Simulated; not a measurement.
Entries from a set of simulations; values are calculated unless marked as measured.

```
! title: The perfect Al wire along [110], 7 atoms a period
! method: DFT PBE, plane waves, PAW; relaxation of a wire's period; PAW set soft_1 (and 1 further level or step)
! program: unnamed code
! settings of one run: cutoff 420 eV, 1×1×29 k-mesh, Fermi-Dirac occupations, smearing width 0.05 eV, PAW set soft 1
! cost: 2 runs, 17 s in all on 4 threads of Arm Neoverse V2, shared host (the runs of this entry)
! notes: Values taken over the cell’s volume include its vacuum.
! cell length, PBE: 2.602 Å
! ballistic conductance by band crossings, a lower bound, PBE: 6 G₀
CELL_PARAMETERS angstrom
10.84000 0.00000 0.00000
0.00000 12.51300 0.00000
0.00000 0.00000 2.60213
ATOMIC_POSITIONS crystal
Al 0.50000 0.27769 0.00000
Al 0.50000 0.50002 0.00000
Al 0.30165 0.39148 0.50000
Al 0.30165 0.60855 0.50000
Al 0.69835 0.39148 0.50000
Al 0.69835 0.60855 0.50000
Al 0.50000 0.72234 0.00000
```

[Logs are printed without paths, hosts, clocks, repeated set-up lines and the standing remarks that a program may print on its own settings, such as how far it seeks lower states.]

[Hosts, paths, dates, database ids (printed as entryN), source tags and the programs' standing remarks are cut or masked in the printed files.]
